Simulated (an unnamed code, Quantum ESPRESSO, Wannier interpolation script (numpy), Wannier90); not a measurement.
# 1 ML V on Ta(001), 1 substrate layers: intrinsic Hall effects, part 2 of 3

How large a transverse current does the Berry curvature of 1 ML V on Ta(001), 1 substrate layers drive, and how does it follow the filling?

Quantum ESPRESSO and Wannier90; PBE, plane waves, spinors with spin–orbit coupling; Wannier interpolation.

So far. Step 2 (The state with spin–orbit coupling): The run ends ferromagnetic, in the typed pattern.

### 7. Check of the interpolation

Level of this step: PBE plane-wave DFT on spinors with spin-orbit coupling, PseudoDojo norm-conserving fully relativistic potentials; Wannier interpolation (Wannier90).

Before any sum the model is held against the path.

The input, w.win:

```
(the same file with)
geninterp = true
```

The run is started by

```
$ OMP_NUM_THREADS=1 postw90.x w > geninterp.out
```

Log:

```text
[excerpt: banners, tables of k-points and intermediate centres left out]
                                    SYSTEM
                                    ------
                              Lattice Vectors (Ang)
                    a_1     3.302560   0.000000   0.000000
                    a_2     0.000000   3.302560   0.000000
                    a_3     0.000000   0.000000  15.489875
                   Unit Cell Volume:     168.94656  (Ang^3)
                        Reciprocal-Space Vectors (Ang^-1)
                    b_1     1.902520   0.000000   0.000000
                    b_2     0.000000   1.902520   0.000000
                    b_3     0.000000   0.000000   0.405632
 *----------------------------------------------------------------------------*
 |   Site       Fractional Coordinate          Cartesian Coordinate (Ang)     |
 +----------------------------------------------------------------------------+
 | ta   1   0.00000   0.00000   0.45191   |    0.00000   0.00000   7.00000    |
 | v    1   0.50000   0.50000   0.54809   |    1.65128   1.65128   8.48988    |
 *----------------------------------------------------------------------------*
 *-------------------------------- POSTW90 -----------------------------------*
 |  Number of Wannier Functions               :                36             |
 |  Number of electrons per state             :                 1             |
 |  Scissor shift applied to conduction bands :             0.000             |
 |  Number of valence bands                   :       not defined             |
 |  Fermi energy (eV)                         :             0.000             |
 |  Output verbosity (1=low, 5=high)          :                 1             |
 |  Timing Level (1=low, 5=high)              :                 1             |
[... cut ...]
 *----------------------------------------------------------------------------*
 *----------------------------------------------------------------------------*
 *------------------------Generic Band Interpolation--------------------------*
 |  Compute Properties at given k-points      :                 T             |
 |  Calculate band gradients                  :                 F             |
 |  Write data into a single file             :                 T             |
 *----------------------------------------------------------------------------*
 *---------------------------------- K-MESH ----------------------------------*
 +----------------------------------------------------------------------------+
 |                    Distance to Nearest-Neighbour Shells                    |
 |                    ------------------------------------                    |
 |          Shell             Distance (Ang^-1)          Multiplicity         |
 |          -----             -----------------          ------------         |
 +----------------------------------------------------------------------------+
 | The b-vectors are chosen automatically                                     |
 | The following shells are used:                       1,  2                 |
 +----------------------------------------------------------------------------+
 |                        Shell   # Nearest-Neighbours                        |
 |                        -----   --------------------                        |
 |                          1               2                                 |
 |                          2               4                                 |
 +----------------------------------------------------------------------------+
 | Completeness relation is fully satisfied [Eq. (B1), PRB 56, 12847 (1997)]  |
 +----------------------------------------------------------------------------+
 |                  b_k Vectors (Ang^-1) and Weights (Ang^2)                  |
 |                  ----------------------------------------                  |
 |            No.         b_k(x)      b_k(y)      b_k(z)        w_b           |
 |            ---        --------------------------------     --------        |
 +----------------------------------------------------------------------------+
 |                           b_k Directions (Ang^-1)                          |
 |                           -----------------------                          |
 |            No.           x           y           z                         |
 |            ---        --------------------------------                     |
 +----------------------------------------------------------------------------+
 Reading restart information from file w.chk :
 written on   at 23:16:13 ... done
 *---------------------------------------------------------------------------*
 |                      Generic Band Interpolation routines                  |
 *---------------------------------------------------------------------------*
 |                                All done.                                  |
 *---------------------------------------------------------------------------*
 *===========================================================================*
 *===========================================================================*
 All done: postw90 exiting
```

Wannier model against the run's bands. Electronic bands along the path, in eV, zero at the Fermi level; # counts the bands kept:

```
  point     #7     #8     #9    #10    #11   #12   #13   #14
      Γ  -0.39  -0.28  -0.23  -0.15  -0.02  0.62  0.80  1.08
halfway  -0.59  -0.57  -0.49  -0.38   0.12  0.68  0.75  0.84
      X  -0.80  -0.72  -0.52  -0.47   0.16  0.44  0.83  1.27
halfway  -1.40  -0.71  -0.32   0.11   0.31  0.90  0.99  1.05
      M  -0.98  -0.80   0.34   0.43   0.88  1.14  1.30  1.50
halfway  -1.18  -0.88  -0.54  -0.24  -0.22  0.36  0.78  0.80
      Γ  -0.39  -0.28  -0.23  -0.15  -0.02  0.62  0.80  1.08
```

The same for DFT:

| point | #7 | #8 | #9 | #10 | #11 | #12 | #13 | #14 |
| --- | --- | --- | --- | --- | --- | --- | --- | --- |
| Γ | -0.39 | -0.28 | -0.23 | -0.15 | -0.02 | 0.62 | 0.80 | 1.08 |
| X | -0.80 | -0.72 | -0.52 | -0.47 | 0.16 | 0.44 | 0.83 | 1.27 |
| M | -0.98 | -0.80 | 0.34 | 0.43 | 0.88 | 1.14 | 1.30 | 1.50 |
| Γ | -0.39 | -0.28 | -0.23 | -0.15 | -0.02 | 0.62 | 0.80 | 1.08 |

Numbers from this step:

```
miss along the path near the Fermi energy, r.m.s.  : 0.0067 eV
miss along the path near the Fermi energy, largest : 0.0422 eV
```

### 8. Hall conductivity by postw90

postw90 sums the same curvature point by point at zero temperature, here on a coarse mesh as a check of size and sign.

The input, w.win:

```
(the same file with)
berry = true
berry_task = ahc
berry_kmesh = 48 48 1
berry_curv_adpt_kmesh = 5
berry_curv_adpt_kmesh_thresh = 50
fermi_energy_min = -0.5299
fermi_energy_max = 1.4701
fermi_energy_step = 0.1
```

The run is started by

```
$ OMP_NUM_THREADS=1 mpirun -n 2 postw90.x w > ahc.out
```

Log:

```text
[excerpt: banners, tables of k-points and intermediate centres left out]
                                    SYSTEM
                                    ------
                              Lattice Vectors (Ang)
                    a_1     3.302560   0.000000   0.000000
                    a_2     0.000000   3.302560   0.000000
                    a_3     0.000000   0.000000  15.489875
                   Unit Cell Volume:     168.94656  (Ang^3)
                        Reciprocal-Space Vectors (Ang^-1)
                    b_1     1.902520   0.000000   0.000000
                    b_2     0.000000   1.902520   0.000000
                    b_3     0.000000   0.000000   0.405632
 *----------------------------------------------------------------------------*
 |   Site       Fractional Coordinate          Cartesian Coordinate (Ang)     |
 +----------------------------------------------------------------------------+
 | ta   1   0.00000   0.00000   0.45191   |    0.00000   0.00000   7.00000    |
 | v    1   0.50000   0.50000   0.54809   |    1.65128   1.65128   8.48988    |
 *----------------------------------------------------------------------------*
 *-------------------------------- POSTW90 -----------------------------------*
 |  Number of Wannier Functions               :                36             |
 |  Number of electrons per state             :                 1             |
 |  Scissor shift applied to conduction bands :             0.000             |
 |  Number of valence bands                   :       not defined             |
 |  Fermi energy     :      21 steps from   -0.530 to    1.470 eV             |
 |  Output verbosity (1=low, 5=high)          :                 1             |
 |  Timing Level (1=low, 5=high)              :                 1             |
[... cut ...]
 ==========    -1.5424    -1.4673  -156.3891
 Fermi energy (ev):    0.4701
  Points triggering refinement:   24( 1.04%)
 AHC (S/cm)       x          y          z
 ==========     0.7578     2.6076  -118.9284
 Fermi energy (ev):    0.5701
  Points triggering refinement:   12( 0.52%)
 AHC (S/cm)       x          y          z
 ==========    -0.9251     4.8216   -57.5345
 Fermi energy (ev):    0.6701
  Points triggering refinement:   40( 1.74%)
 AHC (S/cm)       x          y          z
 ==========    -5.3892    -4.1334     6.6814
 Fermi energy (ev):    0.7701
  Points triggering refinement:   96( 4.17%)
 AHC (S/cm)       x          y          z
 ==========    -2.7348     3.3253   283.9579
 Fermi energy (ev):    0.8701
  Points triggering refinement:  145( 6.29%)
 AHC (S/cm)       x          y          z
 ==========    -4.3477     0.6596  -139.4939
 Fermi energy (ev):    0.9701
  Points triggering refinement:   76( 3.30%)
 AHC (S/cm)       x          y          z
 ==========     3.5402    -3.9743  -194.9513
 Fermi energy (ev):    1.0701
  Points triggering refinement:   69( 2.99%)
 AHC (S/cm)       x          y          z
 ==========     1.4438    -5.2929   327.9081
 Fermi energy (ev):    1.1701
  Points triggering refinement:  175( 7.60%)
 AHC (S/cm)       x          y          z
 ==========     0.9138    -3.6659   322.2942
 Fermi energy (ev):    1.2701
  Points triggering refinement:   90( 3.91%)
 AHC (S/cm)       x          y          z
 ==========    -4.0814    16.7525   390.2460
 Fermi energy (ev):    1.3701
  Points triggering refinement:   55( 2.39%)
 AHC (S/cm)       x          y          z
 ==========    -3.3790    -6.0969   270.5176
 Fermi energy (ev):    1.4701
  Points triggering refinement:   90( 3.91%)
 AHC (S/cm)       x          y          z
 ==========   -17.9095   -27.5668   704.4900
 *===========================================================================*
 *===========================================================================*
 All done: postw90 exiting
```

T = 0 K, mesh [48, 48, 1]. The anomalous Hall conductivity, xy by shift of the Fermi energy, zero at the Fermi energy typed for the model:

```
shift of the Fermi energy (eV)  anomalous Hall conductivity, xy (e²/h)
                        -1.000                                  -0.729
                        -0.900                                   -1.43
                        -0.800                                   -2.23
                        -0.700                                   0.569
                        -0.600                                    2.60
                        -0.500                                   0.479
                        -0.400                                    1.45
                        -0.300                                   0.756
                        -0.200                                   -1.57
                        -0.100                                  -0.625
                         0.000                                  -0.475
                         0.100                                   -0.23
                         0.200                                   0.027
                         0.300                                    1.14
                         0.400                                  -0.558
                         0.500                                   -0.78
                         0.600                                    1.31
                         0.700                                    1.29
                         0.800                                    1.56
                         0.900                                    1.08
                         1.000                                    2.82
```

The scan is centred on the Fermi energy typed for the model. At zero temperature and on this coarse mesh it is a rough check: at zero shift it gives -0.475 against -0.483 from the script's dense sum, whose Fermi energy is moved by +59 meV.

(Continued in part 3 of 3.)

[Logs and program files are shortened in this print: banners, set-up blocks, solver, clock and traceback lines can be left out without a mark of their own.]

[Logs are printed without paths, hosts, clocks, repeated set-up lines and the standing remarks that a program may print on its own settings, such as how far it seeks lower states.]

[Hosts, paths, dates, database ids (printed as entryN), source tags and the programs' standing remarks are cut or masked in the printed files.]

[Where a cell is said to come from a database of computed structures, the database is the Materials Project.]

[Lattice constants of own cells that a recipe calls measured were typed without a cited source.]

[This study's Quantum ESPRESSO runs used version 7.5.]
